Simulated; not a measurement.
# From PBEsol to G0W0: AsP (buckled honeycomb monolayer)

Aim: the quasiparticle gap of AsP (buckled honeycomb monolayer), starting from PBEsol.

Method: PBEsol, then G0W0 on it, plane waves, PAW.

Report form: the programs' logs are mostly left out.

**1. The starting structure**

The cell holds 2 atoms: 1 P and 1 As. Cell: a = 3.273 Å, b = 3.273 Å, c = 29.700 Å, α = 90.0°, β = 90.0°, γ = 120.0°. Vacuum lies along c.

The start is a generated structure, not a measured one. The Coulomb interaction is cut off across the vacuum.

**2. Relaxing the structure**

A relaxation at this level of theory: leftover forces would pass straight into the levels.

This step: DFT, PBEsol, plane waves, PAW; PAW set soft_1.

Contents of input.yaml:

```yaml
crystal:
  lattice:
    - [3.2727468745, 0.0, 0.0]
    - [-1.6363734372, 2.8342819335, 0.0]
    - [0.0, 0.0, 29.7]
  atoms:
    - { symbol: P, position: [0.3333333333, 0.6666666667, 0.4791012333] }
    - { symbol: As, position: [0.6666666667, 0.3333333333, 0.5208987667] }
  periodic: [true, true, false]
kpoints:
  mp_grid: { grid: [9, 9, 1] }
hamiltonian:
  xc: pbesol
  pseudopotentials: { kind: paw, paw: { folder: soft_1 }, xc_functional: pbe }
scf:
  occupations: { method: fermi_dirac, width: 0.02 }
relax:
  f_tol: 0.01
  max_steps: 100
  cell: {}
output:
  write_density: true
  write_potential: true
  elf: true
  volumetric_format: npy
```

The run is started by

```
$ dft run input.yaml --threads 4 --pin off --max-ram 17510MiB --backend cpu --events-out ev --progress --plain --runs-dir out
```

Run time: 8.2 s. Hardware: 4 threads of Arm Neoverse V1, shared host; peak memory 0.52 GiB; 30 s of CPU time.

Step by step:

| step | energy less that of the first step (eV) | largest force component (eV/Å) | volume (Å³) |
| --- | --- | --- | --- |
| 1 | 0.0000 | 1.9509 | 275.49 |
| 2 | -0.1537 | 0.1936 | 283.67 |
| 3 | -0.1825 | 0.0800 | 295.62 |
| 4 | -0.1832 | 0.0108 | 297.40 |
| 5 | -0.1832 | 0.0004 | 297.54 |
| 6* | -0.1839 | 0.0009 | 297.54 |

Relaxation steps marked * repeat the geometry before them on a plane-wave basis chosen anew for their cell, so energy and pressure can jump there.

The run keeps the 6 symmetry operations that it works with, so distortions that break them were not tested.

| cell as run | before | after | change |
| --- | --- | --- | --- |
| a (Å) | 3.273 | 3.401 | +3.9 % |
| b (Å) | 3.273 | 3.401 | +3.9 % |

The atoms that moved most (Å, along periodic axes as changes of fractional coordinates times the final cell, across vacuum about the mean position):

| atom | dx | dy | dz | length |
| --- | --- | --- | --- | --- |
| P1 | 0.000 | 0.000 | -0.039 | 0.039 |
| As2 | 0.000 | 0.000 | 0.039 | 0.039 |

The relaxed structure:

```xyz
2
Lattice="3.4012 0.0000 0.0000 -1.7006 2.9455 0.0000 0.0000 0.0000 29.7000" Properties=species:S:1:pos:R:3
P     0.0000    1.9637   14.1901
As    1.7006    0.9818   15.5099
```

**3. The PBEsol band structure**

Levels along a band path, at the cheap level, show where the edges lie and whether the meshes to come will hold them.

The cell differs from the one that the last finished run ended in (c 29.700 → 25.800 Å).

Contents of input.yaml:

```yaml
crystal:
  lattice:
    - [3.4011980971, 0.0, 0.0]
    - [-1.7005990485, 2.9455239554, 0.0]
    - [0.0, 0.0, 25.8]
  atoms:
    - { symbol: P, position: [0.3333333333, 0.6666666667, 0.4744223159] }
    - { symbol: As, position: [0.6666666667, 0.3333333333, 0.5255776841] }
  periodic: [true, true, false]
kpoints:
  mp_grid: { grid: [6, 6, 1] }
  band_path:
    path:
      - [0, 0, 0]
      - [0.5, 0, 0]
      - [0.3333333333333, 0.3333333333333, 0]
      - [0, 0, 0]
    npoints: 10
hamiltonian:
  xc: pbesol
  pseudopotentials: { kind: paw, paw: { folder: soft_1 }, xc_functional: pbe }
scf:
  occupations: { method: fermi_dirac, width: 0.02 }
  n_extra_bands: 4
output:
  eigenvalues: true
  forces: true
  stress: true
  write_density: true
  write_potential: true
  elf: true
  volumetric_format: npy
```

Run time: 2.2 s. Hardware: 4 threads; peak memory 0.46 GiB; 7.8 s of CPU time.

This step gave:

| Quantity | Value |
| --- | --- |
| filled bands | 10 |
| gap | 1.678 eV |
| valence top at | Γ |
| conduction bottom at | k = (0.000, 0.333, 0.000) |
| least direct gap | 2.149 eV |
| cell height | 25.80 Å |
| thickness between outer atoms | 1.320 Å |
| ionisation potential (top face) | 5.468 eV |
| electron affinity (top face) | 3.791 eV |

The gap is indirect, with the least direct gap 0.47 eV higher.

The electronic bands at the labelled points (eV, zero at the top of the highest nominally filled band):

| point | band 7 | band 8 | band 9 | band 10 | band 11 | band 12 | band 13 | band 14 |
| --- | --- | --- | --- | --- | --- | --- | --- | --- |
| Γ | -6.87 | -0.65 | 0.00 | 0.00 | 2.89 | 3.78 | 3.78 | 5.01 |
| halfway | -6.78 | -3.69 | -1.30 | -0.34 | 1.92 | 4.71 | 4.92 | 5.98 |
| M | -9.05 | -3.45 | -2.11 | -1.61 | 1.95 | 3.22 | 4.94 | 6.25 |
| halfway | -9.10 | -4.13 | -2.64 | -1.57 | 2.69 | 4.00 | 4.51 | 6.76 |
| K | -9.55 | -5.04 | -2.02 | -1.95 | 1.91 | 4.94 | 5.07 | 8.24 |
| halfway | -6.92 | -3.69 | -2.56 | -0.30 | 3.06 | 3.88 | 5.36 | 6.34 |
| Γ | -6.87 | -0.65 | 0.00 | 0.00 | 2.89 | 3.78 | 3.78 | 5.01 |

Electrostatic potential energy in the ca plane at fractional y = 0.333, with atoms of As within 0.2 Å of it. With pseudopotentials it is smooth inside the atoms' cores, unlike the true potential.

Ten even steps from '0' (-18 eV) to '9' (0 eV), each cell a mean:
```
99999999999999999988763001589999999999999999
99999999999999999998740352068999999999999999
99999999999999999998720997058999999999999999
99999999999999999998730795068999999999999999
99999999999999999998750000279999999999999999
99999999999999999987665324789999999999999999
99999999999999999975446777899999999999999999
99999999999999999975346778899999999999999999
99999999999999999986556666889999999999999999
```
Columns run along c (16.0 Å, from fractional 0.19 to 0.81 of the cell; values clipped at the 3rd and 97th percentile), rows up along a (3.4 Å). Atoms in or near the plane, at fractional coordinates: As at (0.53, 0.67).

Valence density in the ca plane at fractional y = 0.333, with atoms of As within 0.2 Å of it. It is the smooth field of the valence electrons, not physical close to the nuclei.

Ten steps, logarithmic in the rise over the least value, from '0' (0 e/Å³) to '9' (34 e/Å³), each cell a mean:
```
00000000000000000000111221100000000000000000
00000000000000000000012564210000000000000000
00000000000000000000013897310000000000000000
00000000000000000000013786210000000000000000
00000000000000000000112342100000000000000000
00000000000000000000111111000000000000000000
00000000000000000001111100000000000000000000
00000000000000000001111100000000000000000000
00000000000000000001111110000000000000000000
```
Columns run along c (16.0 Å, from fractional 0.19 to 0.81 of the cell), rows up along a (3.4 Å). Atoms in or near the plane, at fractional coordinates: As at (0.53, 0.67).

**4. G0W0 on the 6×6×1 mesh**

G0W0 replaces the xc potential by the self-energy, built once from these orbitals. Only a window of levels is corrected, while the sums run over the empty bands that the input names. This step takes PAW set soft_1 files.

This step: G0W0 on PBEsol, plane waves, PAW; PAW set soft_1.

input.yaml, the sections that differ from step 3:

```yaml
kpoints:
  mp_grid: { grid: [6, 6, 1] }
scf:
  occupations: { method: fixed }
  convergence: { dr2_threshold: 1.0e-10 }
gw:
  n_empty_bands: 501
  ecut_chi: 90.0
  qp_bands: [v2, c2]
  qp_kpoints: band_edges
  screening: { model: contour_deformation }
# crystal, hamiltonian: as in step 3
# output: removed
```

Run time: 3.4 min. Hardware: 4 threads; peak memory 4.3 GiB; 13 min of CPU time.

Numbers from this step:

```
bands summed                                 : 511
plane waves in the screening matrix          : 513
q-points in the mesh                         : 36
G0W0 gap on the mesh                         : 2.714 eV
k of the valence top                         : 0, 0, 0
k of the conduction bottom                   : 0, 0.3333, 0
starting gap on the mesh                     : 1.678 eV
Z at the valence top                         : 0.7383
Z at the conduction bottom                   : 0.7496
least direct G0W0 gap on the computed points : 3.455 eV
```

The gap on the mesh goes from 1.68 eV to 2.71 eV, a correction of +1.04 eV. Between the two edge states, bare exchange in place of the xc potential would open the gap by 5.25 eV, and correlation takes back 4.22 eV.

Limits: finite bands, cutoff and mesh; coarse mesh for a sheet; no spin-orbit coupling. v1 is the top filled band, c1 the lowest empty one. The levels before and after the correction (eV, zero at the valence-band top of each column):

|  | conduction bottom | valence top |
| --- | --- | --- |
| Kohn-Sham | 1.68 | 0.00 |
| G0W0 | 2.71 | 0.00 |

|  | level | occupation | energy (eV) |
| --- | --- | --- | --- |
| Kohn-Sham | Γ v2-v1 | 2 | 0.000 |
| Kohn-Sham | Γ c1 | 0 | 2.890 |
| Kohn-Sham | Γ c2 | 0 | 3.781 |
| Kohn-Sham | (0 0.333 0) v2 | 2 | -1.736 |
| Kohn-Sham | (0 0.333 0) v1 | 2 | -0.609 |
| Kohn-Sham | (0 0.333 0) c1 | 0 | 1.678 |
| Kohn-Sham | (0 0.333 0) c2 | 0 | 3.937 |
| G0W0 | Γ v2-v1 | 2 | 0.000 |
| G0W0 | Γ c1 | 0 | 4.138 |
| G0W0 | Γ c2 | 0 | 4.952 |
| G0W0 | (0 0.333 0) v2 | 2 | -1.789 |
| G0W0 | (0 0.333 0) v1 | 2 | -0.741 |
| G0W0 | (0 0.333 0) c1 | 0 | 2.714 |
| G0W0 | (0 0.333 0) c2 | 0 | 4.958 |

How the two edges are built up, in eV (the quasiparticle level is the starting level plus Σx plus Σc less Vxc):

| run | edge | start | Σx | Σc | Vxc | Z | QP |
| --- | --- | --- | --- | --- | --- | --- | --- |
| G0W0 | valence top | -5.70 | -16.58 | 0.87 | -15.18 | 0.74 | -6.24 |
| G0W0 | conduction bottom | -4.03 | -8.24 | -3.35 | -12.09 | 0.75 | -3.52 |

**5. Spin-orbit coupling**

Spin-orbit coupling can split or shift the edges; a non-collinear run measures by how much.

This step: DFT, PBEsol with spin-orbit coupling, plane waves, PAW; PAW set soft_1.

Contents of input.yaml:

```yaml
crystal:
  lattice:
    - [3.4011980971, 0.0, 0.0]
    - [-1.7005990485, 2.9455239554, 0.0]
    - [0.0, 0.0, 25.8]
  atoms:
    - { symbol: P, position: [0.3333333333, 0.6666666667, 0.4744223159] }
    - { symbol: As, position: [0.6666666667, 0.3333333333, 0.5255776841] }
  periodic: [true, true, false]
kpoints:
  mp_grid: { grid: [9, 9, 1] }
  band_path:
    path:
      - [0, 0, 0]
      - [0.5, 0, 0]
      - [0.3333333333333, 0.3333333333333, 0]
      - [0, 0, 0]
    npoints: 10
hamiltonian:
  xc: pbesol
  pseudopotentials: { kind: paw_fr, paw: { folder: soft_1 }, xc_functional: pbe }
scf:
  occupations: { method: fixed }
  n_extra_bands: 8
magnetization:
  noncollinear: true
  spin_orbit: true
output:
  eigenvalues: true
  forces: true
  stress: true
  write_density: true
  write_potential: true
  elf: true
  volumetric_format: npy
```

Wall time 16 s (4 threads); peak memory 0.99 GiB; 60 s of CPU time.

This step gave:

| Item | Value |
| --- | --- |
| filled bands | 20 |
| gap | 1.588 eV |
| valence top at | Γ |
| conduction bottom at | k = (0.000, 0.333, 0.000) |
| least direct gap | 2.101 eV |
| cell height | 25.80 Å |
| thickness between outer atoms | 1.320 Å |
| ionisation potential (top face) | 5.414 eV |
| electron affinity (top face) | 3.826 eV |

The gap stands −0.09 eV against PBEsol.

With spin-orbit coupling the PBEsol gap goes from 1.678 eV to 1.588 eV, a change of −0.089 eV, read at the same corners and edge points and on the mesh. Added to the G0W0 gap, 2.714 eV, it gives 2.624 eV.

**6. Summary of results**

* PBEsol gap: 1.68 eV, indirect
* G0W0 gap on the mesh: 2.71 eV, from k = Γ to k = (0.000, 0.333, 0.000)
* with the spin-orbit change: 2.62 eV
* GW settings: 6×6×1 mesh, 501 empty bands, screening to 90 eV, PAW set soft_1 files
* known limits: not at the basis limit; coarse mesh for a sheet

The correction moves the gap on the mesh from 1.68 eV to 2.71 eV (+1.04 eV): the valence edge shifts by −0.53 eV and the conduction edge by +0.50 eV on the run's own scale; in a sheet such absolute shifts are far from their band limit. Z is 0.74 and 0.75 at the edges, as usual for well-defined quasiparticles. The GW step took 3.4 min, about 94 times the 2.2 s of the PBEsol step. The run is at finite bands, cutoff and mesh; with a second rung (511 bands and 90 eV gave 2.71 eV, 930 bands and 135 eV 2.78 eV), a line in one over the bands estimates the limit at 2.85 eV on this mesh. The mesh in the plane is coarse for a sheet; gap and any exciton binding can still move on denser ones.

[Paths, hosts, dates, memory and timing lines, banners, echoed tables and standing remarks are left out of the program output.]

[Logs are printed without paths, hosts, clocks, repeated set-up lines and the standing remarks that a program may print on its own settings, such as how far it seeks lower states.]

[Runs of the session that timed out or met a known fault of the program may be left out.]

[Cells called generated may have been cut or substituted from an entry of the Crystallography Open Database or the Materials Project.]

[Hosts, paths, dates, database ids (printed as entryN), source tags and the programs' standing remarks are cut or masked in the printed files.]
